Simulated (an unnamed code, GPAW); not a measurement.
# pentane-1,5-dithiol between two Pt chains: relaxation, then transmission at several levels, part 3 of 4

How well does pentane-1,5-dithiol between two Pt chains conduct once its atoms have relaxed, and how much do cheaper levels lose?

GPAW 26.7.0 and the unnamed code; unnamed-code plane waves; relaxation of the junction with the lead ends held; PAW set soft_1 (the session's first sound run).

So far, transmission at the Fermi level (one spin): step 4 (GPAW, dzp) 0.00516.

### 5. Single-zeta polarised basis

Level of this step: GPAW LCAO, PAW setups; Landauer transmission from Green's functions with principal layers (ASE), zero bias (GPAW).

One radial function a shell plus polarisation makes the matrices smaller; the question is what that costs.

The input, run.py:

```python
import json
import numpy as np
from ase import Atoms
from ase.transport.calculators import TransportCalculator
from gpaw import GPAW, FermiDirac
from gpaw.lcao.tools import get_lcao_hamiltonian
from scipy.linalg import eigh

# The junction with lead layers at both ends, along the third cell vector
device = Atoms(
    ['Pt', 'Pt', 'Pt', 'Pt', 'Pt', 'Pt', 'Pt', 'Pt', 'S', 'H', 'H', 'C', 'C', 'H', 'H', 'H', 'C', 'H', 'H', 'H', 'C', 'C', 'H', 'H', 'S', 'Pt', 'Pt', 'Pt', 'Pt', 'Pt', 'Pt', 'Pt', 'Pt'],
    positions=[
        [5.98873, 6.21581, 1.20000],
        [5.98873, 6.21581, 3.60000],
        [5.98873, 6.21581, 6.00000],
        [5.98873, 6.21581, 8.40000],
        [5.98873, 6.21581, 10.80000],
        [5.98873, 6.21581, 13.20000],
        [7.45110, 4.96676, 14.59186],
        [6.78056, 3.72225, 16.50972],
        [7.86515, 3.01857, 18.21220],
        [6.74723, 4.78144, 19.47799],
        [8.50982, 4.75334, 19.75227],
        [7.60830, 4.12991, 19.66204],
        [7.40629, 3.25935, 20.90566],
        [6.49650, 2.65323, 20.77381],
        [8.24260, 2.54753, 20.99775],
        [6.48997, 4.82937, 22.08892],
        [7.29170, 4.08062, 22.19694],
        [8.22417, 4.64375, 22.36491],
        [7.79248, 2.43208, 23.51580],
        [6.06376, 2.62948, 23.22652],
        [6.99682, 3.18643, 23.40853],
        [6.86621, 3.97585, 24.71315],
        [7.81247, 4.46397, 24.98601],
        [6.08519, 4.74257, 24.64810],
        [6.44322, 2.79092, 26.06166],
        [5.67927, 3.83178, 27.76607],
        [6.73756, 4.48812, 29.79857],
        [5.98873, 6.21581, 31.24103],
        [5.98873, 6.21581, 33.64103],
        [5.98873, 6.21581, 36.04103],
        [5.98873, 6.21581, 38.44103],
        [5.98873, 6.21581, 40.84103],
        [5.98873, 6.21581, 43.24103]],
    cell=[[11.97745, 0.0, 0.0], [0.0, 12.43161, 0.0], [0.0, 0.0, 44.44103]],
    pbc=True)

# One principal layer of the lead: the first 5 atoms of the device
lead = Atoms(
    ['Pt', 'Pt', 'Pt', 'Pt', 'Pt'],
    positions=[
        [5.98873, 6.21581, 1.20000],
        [5.98873, 6.21581, 3.60000],
        [5.98873, 6.21581, 6.00000],
        [5.98873, 6.21581, 8.40000],
        [5.98873, 6.21581, 10.80000]],
    cell=[[11.97745, 0.0, 0.0], [0.0, 12.43161, 0.0], [0.0, 0.0, 12.0]],
    pbc=True)

settings = dict(mode='lcao', basis='szp(dzp)', xc='PBE', h=0.2,
                occupations=FermiDirac(0.1), maxiter=250,
                mixer=dict(beta=0.1, nmaxold=8, weight=100.0),
                convergence=dict(density=0.0001))
energies = np.arange(-2, 2 + 1e-9, 0.025)
eta = 0.0001
n1, n2 = 1, 1
# k and -k transmit alike, so half of the mesh across the current serves
mesh = [(i, j) for i in range(n1) for j in range(n2) if (i, j) <= (-i % n1, -j % n2)]
weights = np.array([1 if (i, j) == (-i % n1, -j % n2) else 2 for i, j in mesh]) / (n1 * n2)

# [... helper functions left out ...]
fermi_lead = ground_state(lead, (1, 1, 10), 'lead.txt')
fermi_device = ground_state(device, (1, 1, 2), 'device.txt')
# [... loop over the mesh left out, but for ...]
        # Shift the lead onto the potential of the device's first layer
        shift = ((H[:, 0, 0] - H0[:, 0, 0]) / S0[0, 0]).real.mean()
# [...]
kT = 8.617333e-5 * 300
bias = [0.1, 0.2, 0.5, 1.0, 1.5, 2.0]
# [... integrals and printing left out ...]
```

Command:

```bash
$ OMP_NUM_THREADS=1 OPENBLAS_NUM_THREADS=1 python run.py
```

The log of the run:

```text
basis functions: device 343, principal layer 75
Fermi level: lead -5.2792 eV, device -4.9191 eV; lead shifted by -0.0211 eV
largest coupling past the next layer 8.13e-06 eV, largest misfit of the first layer 0.186 eV
  E-E_F (eV)   T (one spin)  [channel counts left out]
    -2.000    8.4583e-03
    -1.975    9.0945e-03
    -1.950    9.8572e-03
    -1.925    1.0841e-02
    -1.900    1.2156e-02
    -1.875    1.3924e-02
    -1.850    1.6268e-02
    -1.825    1.9260e-02
    -1.800    2.2833e-02
    -1.775    2.6756e-02
    -1.750    3.1095e-02
    -1.725    3.7736e-02
    -1.700    5.5060e-02
    -1.675    1.2458e-01
    -1.650    2.4962e-01
    -1.625    2.3708e-02
[...]
1.825    1.4312e-03
     1.850    1.3404e-03
     1.875    1.2595e-03
     1.900    1.1875e-03
     1.925    1.1234e-03
     1.950    1.0662e-03
     1.975    1.0153e-03
     2.000    9.6995e-04
conductance at 300 K: 0.0028205 G0 a cell; thermopower 4.891 uV/K
current from the zero-bias T(E) at 0.1 V: 0.022139 uA
current from the zero-bias T(E) at 0.2 V: 0.045468 uA
current from the zero-bias T(E) at 0.5 V: 0.11803 uA
current from the zero-bias T(E) at 1.0 V: 0.36894 uA
current from the zero-bias T(E) at 1.5 V: 0.55121 uA
current from the zero-bias T(E) at 2.0 V: 0.71332 uA
```

Numbers from this step:

* conductance: 0.002821 G₀
* thermopower: 4.891 μV/K
* largest coupling past the next principal layer: 8.13e-6 eV
* largest misfit of the first principal layer: 0.1856 eV
* shift that aligns the lead: -0.02107 eV
* basis functions of the junction: 343
* basis functions of a principal layer: 75
* transmission at the Fermi level (one spin): 0.002687

One spin. Transmission, zone mean against energy, zero at the Fermi level:

```
energy (eV)  transmission, zone mean
     -2.000                  0.00846
     -1.800                   0.0228
     -1.650                    0.250
     -1.600                  0.00150
     -1.400                  0.00177
     -1.200                    0.128
     -1.000                  0.00652
     -0.800                  0.00478
     -0.600                  0.00869
     -0.400                  0.00868
     -0.200                  0.00114
      0.000                  0.00269
      0.200                  0.00431
      0.400                  0.00332
      0.600                  0.00128
      0.800                  0.00177
      1.000                  0.00581
      1.200                   0.0101
      1.400                  0.00654
      1.600                  0.00299
      1.800                  0.00153
      2.000                   9.7e-4
```

Not self-consistent under bias; the bias window is split evenly. Table of current through one cell, from the zero-bias transmission by bias:

```
bias (V)  current through one cell, from the zero-bias transmission (μA)
   0.100                                                          0.0221
   0.200                                                          0.0455
   0.500                                                           0.118
   1.000                                                           0.369
   1.500                                                           0.551
   2.000                                                           0.713
```

Transmission of the three most open eigenchannels against energy, zero at the Fermi level:

```
energy (eV)  channel 1  channel 2  channel 3
     -2.000    0.00844     1.9e-5     2.8e-9
     -1.800     0.0228     6.7e-5     5.7e-9
     -1.600    0.00143     7.1e-5     1.1e-8
     -1.400    0.00176     1.5e-5     7.4e-8
     -1.200      0.128     2.9e-5     4.9e-7
     -1.000    0.00649     2.2e-5     1.3e-6
     -0.800    0.00474     4.0e-5     8.4e-7
     -0.600    0.00859     1.0e-4     6.0e-7
     -0.400    0.00840     2.8e-4     6.3e-6
     -0.200    0.00104     8.8e-5     1.0e-5
      0.000    0.00261     8.0e-5     2.2e-7
      0.200    0.00431     7.1e-6     1.6e-8
      0.400    0.00332     3.7e-7          0
      0.600    0.00128     4.2e-8          0
      0.800    0.00177          0          0
      1.000    0.00581          0          0
      1.200     0.0101          0          0
      1.400    0.00654          0          0
      1.600    0.00299          0          0
      1.800    0.00153          0          0
      2.000     9.7e-4          0          0
```

The conductance, 0.00282 G₀, lies 49 % below that of the dzp run.

### 6. Minimal basis

The minimal basis is the cheapest rung: no second zeta and no polarisation.

Changes to run.py since step 5:

```diff
@@ -60,3 +60,3 @@
 
-settings = dict(mode='lcao', basis='szp(dzp)', xc='PBE', h=0.2,
+settings = dict(mode='lcao', basis='sz(dzp)', xc='PBE', h=0.2,
                 occupations=FermiDirac(0.1), maxiter=250,
```

The log of the run:

```text
basis functions: device 230, principal layer 60
Fermi level: lead -5.3053 eV, device -4.9739 eV; lead shifted by -0.0197 eV
largest coupling past the next layer 8.11e-06 eV, largest misfit of the first layer 0.172 eV
  E-E_F (eV)   T (one spin)  [channel counts left out]
    -2.000    5.4965e-03
    -1.975    6.0827e-03
    -1.950    6.8264e-03
[...]
1.975    7.6704e-04
     2.000    7.3383e-04
conductance at 300 K: 0.0022178 G0 a cell; thermopower 8.594 uV/K
current from the zero-bias T(E) at 0.1 V: 0.017477 uA
current from the zero-bias T(E) at 0.2 V: 0.036136 uA
current from the zero-bias T(E) at 0.5 V: 0.090927 uA
current from the zero-bias T(E) at 1.0 V: 0.2556 uA
current from the zero-bias T(E) at 1.5 V: 0.38603 uA
current from the zero-bias T(E) at 2.0 V: 0.55526 uA
```

Numbers from this step:

| Quantity | Value |
| --- | --- |
| conductance | 0.002218 G₀ |
| thermopower | 8.594 μV/K |
| largest coupling past the next principal layer | 8.11e-6 eV |
| largest misfit of the first principal layer | 0.1716 eV |
| shift that aligns the lead | -0.01968 eV |
| basis functions of the junction | 230 |
| basis functions of a principal layer | 60 |
| transmission at the Fermi level (one spin) | 0.002079 |

One spin. Transmission, zone mean against energy, zero at the Fermi level:

energy (eV), log10 transmission, zone mean and a bar from the least value:
```
   -2.000       -2.3 ###############
   -1.900       -2.0 #################
   -1.800       -1.7 #####################
   -1.700       -0.6 ##############################
   -1.600       -4.0 
   -1.500       -3.5 ####
   -1.400       -3.2 #######
   -1.300       -2.9 ##########
   -1.200       -1.8 ####################
   -1.100       -1.3 ########################
   -1.000       -1.9 ###################
   -0.900       -2.4 ##############
   -0.800       -2.4 ##############
   -0.700       -2.4 ##############
   -0.600       -2.2 ################
   -0.500       -2.1 #################
   -0.400       -2.3 ###############
   -0.300       -2.3 ###############
   -0.200       -3.1 ########
   -0.100       -2.5 #############
    0.000       -2.7 ############
    0.100       -2.6 ############
    0.200       -2.5 #############
    0.300       -2.5 ##############
    0.400       -2.6 ############
    0.500       -2.9 ##########
    0.600       -3.1 ########
    0.700       -3.1 ########
    0.800       -2.9 ##########
    0.900       -2.6 #############
    1.000       -2.3 ###############
    1.100       -2.2 ################
    1.200       -2.1 #################
    1.300       -2.2 ################
    1.400       -2.3 ###############
    1.500       -2.5 #############
    1.600       -2.7 ############
    1.700       -2.8 ###########
    1.800       -2.9 #########
    1.900       -3.0 #########
    2.000       -3.1 ########
```

The conductance, 0.00222 G₀, lies 60 % below that of the dzp run.

### 7. revPBE in the dzp basis: xc = "revPBE"

Back in the dzp basis, the functional changes from PBE to revPBE, to set the spread between functionals beside that between bases.

Changes to run.py since step 6:

```diff
@@ -60,3 +60,3 @@
 
-settings = dict(mode='lcao', basis='sz(dzp)', xc='PBE', h=0.2,
+settings = dict(mode='lcao', basis='dzp', xc='revPBE', h=0.2,
                 occupations=FermiDirac(0.1), maxiter=250,
```

The log of the run:

```text
basis functions: device 573, principal layer 135
Fermi level: lead -5.0521 eV, device -4.6156 eV; lead shifted by -0.0191 eV
largest coupling past the next layer 8.03e-06 eV, largest misfit of the first layer 0.175 eV
  E-E_F (eV)   T (one spin)  [channel counts left out]
    -2.000    1.5840e-02
    -1.975    1.7080e-02
    -1.950    1.8707e-02
[...]
1.975    8.6413e-04
     2.000    8.2120e-04
conductance at 300 K: 0.0054447 G0 a cell; thermopower 18.67 uV/K
current from the zero-bias T(E) at 0.1 V: 0.042855 uA
current from the zero-bias T(E) at 0.2 V: 0.088348 uA
current from the zero-bias T(E) at 0.5 V: 0.21278 uA
current from the zero-bias T(E) at 1.0 V: 0.64216 uA
current from the zero-bias T(E) at 1.5 V: 1.0491 uA
current from the zero-bias T(E) at 2.0 V: 1.3781 uA
```

This step gave:

```yaml
conductance: 0.005445 G₀
thermopower: 18.67 μV/K
largest_coupling_past_the_next_principal_layer: 8.03e-6 eV
largest_misfit_of_the_first_principal_layer: 0.1749 eV
shift_that_aligns_the_lead: -0.01914 eV
basis_functions_of_the_junction: 573
basis_functions_of_a_principal_layer: 135
transmission_at_the_fermi_level_one_spin: 0.005127
```

The conductance, 0.00544 G₀, lies 0.7 % below that of the dzp run.

### 8. The structure as built: geometry = "as built"

The dzp basis with PBE on the structure as first built shows what the relaxation was worth.

Changes to run.py since step 7:

```diff
@@ -18,23 +18,23 @@
         [5.98873, 6.21581, 13.20000],
-        [7.45110, 4.96676, 14.59186],
-        [6.78056, 3.72225, 16.50972],
-        [7.86515, 3.01857, 18.21220],
-        [6.74723, 4.78144, 19.47799],
-        [8.50982, 4.75334, 19.75227],
-        [7.60830, 4.12991, 19.66204],
-        [7.40629, 3.25935, 20.90566],
-        [6.49650, 2.65323, 20.77381],
-        [8.24260, 2.54753, 20.99775],
-        [6.48997, 4.82937, 22.08892],
-        [7.29170, 4.08062, 22.19694],
-        [8.22417, 4.64375, 22.36491],
-        [7.79248, 2.43208, 23.51580],
-        [6.06376, 2.62948, 23.22652],
-        [6.99682, 3.18643, 23.40853],
-        [6.86621, 3.97585, 24.71315],
-        [7.81247, 4.46397, 24.98601],
-        [6.08519, 4.74257, 24.64810],
-        [6.44322, 2.79092, 26.06166],
-        [5.67927, 3.83178, 27.76607],
-        [6.73756, 4.48812, 29.79857],
+        [5.98873, 6.21581, 15.60000],
+        [5.98873, 6.21581, 18.00000],
+        [7.05056, 4.12960, 18.20676],
+        [8.72404, 5.02176, 19.67517],
+        [8.72381, 3.25001, 19.68003],
+        [8.08132, 4.13602, 19.70113],
+        [7.21207, 4.13808, 20.95577],
+        [6.56366, 5.02333, 20.96371],
+        [6.56089, 3.25485, 20.96400],
+        [8.72745, 5.01917, 22.22052],
+        [8.07535, 4.13718, 22.22052],
+        [8.72548, 3.25372, 22.22052],
+        [6.56088, 3.25487, 23.47704],
+        [6.56367, 5.02334, 23.47734],
+        [7.21207, 4.13809, 23.48527],
+        [8.08132, 4.13601, 24.73991],
+        [8.72381, 3.25000, 24.76101],
+        [8.72405, 5.02175, 24.76587],
+        [7.05057, 4.12960, 26.23428],
+        [5.98873, 6.21581, 26.44103],
+        [5.98873, 6.21581, 28.84103],
         [5.98873, 6.21581, 31.24103],
@@ -60,3 +60,3 @@
 
-settings = dict(mode='lcao', basis='dzp', xc='revPBE', h=0.2,
+settings = dict(mode='lcao', basis='dzp', xc='PBE', h=0.2,
                 occupations=FermiDirac(0.1), maxiter=250,
```

The log of the run:

```text
basis functions: device 573, principal layer 135
Fermi level: lead -5.1504 eV, device -4.7717 eV; lead shifted by -0.0009 eV
largest coupling past the next layer 8.09e-06 eV, largest misfit of the first layer 0.172 eV
  E-E_F (eV)   T (one spin)  [channel counts left out]
    -2.000    2.6950e-01
    -1.975    3.6908e-01
    -1.950    4.9083e-01
[...]
1.975    1.3208e-03
     2.000    1.3510e-03
conductance at 300 K: 0.022309 G0 a cell; thermopower 155.5 uV/K
current from the zero-bias T(E) at 0.1 V: 0.19915 uA
current from the zero-bias T(E) at 0.2 V: 0.57933 uA
current from the zero-bias T(E) at 0.5 V: 4.631 uA
current from the zero-bias T(E) at 1.0 V: 7.1097 uA
current from the zero-bias T(E) at 1.5 V: 7.3496 uA
current from the zero-bias T(E) at 2.0 V: 7.4191 uA
```

This step gave:

| Quantity | Value |
| --- | --- |
| conductance | 0.02231 G₀ |
| thermopower | 155.5 μV/K |
| largest coupling past the next principal layer | 8.09e-6 eV |
| largest misfit of the first principal layer | 0.1719 eV |
| shift that aligns the lead | -9.00e-4 eV |
| transmission at the Fermi level (one spin) | 0.01465 |

One spin. The transmission, zone mean by energy, zero at the Fermi level:

```
energy (eV)  transmission, zone mean
     -2.000                    0.269
     -1.900                    0.753
     -1.800                    0.974
     -1.775                    0.976
     -1.700                    0.863
     -1.600                    0.302
     -1.500                    0.104
     -1.400                   0.0261
     -1.300                  0.00784
     -1.200                  0.00928
     -1.100                  0.00483
     -1.000                  0.00232
     -0.900                  0.00353
     -0.800                  0.00340
     -0.700                  0.00522
     -0.600                  0.00856
     -0.500                   0.0355
     -0.400                   0.0383
     -0.300                    0.156
     -0.225                    0.624
     -0.200                    0.555
     -0.100                   0.0989
      0.000                   0.0146
      0.100                  0.00291
      0.200                   7.2e-4
      0.300                   2.0e-4
      0.400                   1.3e-4
      0.500                   1.2e-4
      0.600                   1.1e-4
      0.700                   8.7e-5
      0.800                   1.4e-4
      0.900                   2.5e-4
      1.000                   4.0e-4
      1.100                   5.0e-4
      1.200                   2.9e-4
      1.300                  -4.2e-8
      1.400                   3.2e-4
      1.500                   7.5e-4
      1.600                   9.8e-4
      1.700                  0.00109
      1.800                  0.00116
      1.900                  0.00124
      2.000                  0.00135
```

The conductance, 0.0223 G₀, lies 307 % above that of the dzp run.

### 9. The ladder

The runs compared:

```
no.         run  conductance (G₀)
  1         dzp          0.005481
  2         szp          0.002821
  3          sz          0.002218
  4  dzp revPBE          0.005445
  5     asbuilt           0.02231
```

[end of part 3 of 4]

[Logs are printed without paths, hosts, clocks, repeated set-up lines and the standing remarks that a program may print on its own settings, such as how far it seeks lower states.]

[Hosts, paths, dates, database ids (printed as entryN), source tags and the programs' standing remarks are cut or masked in the printed files.]
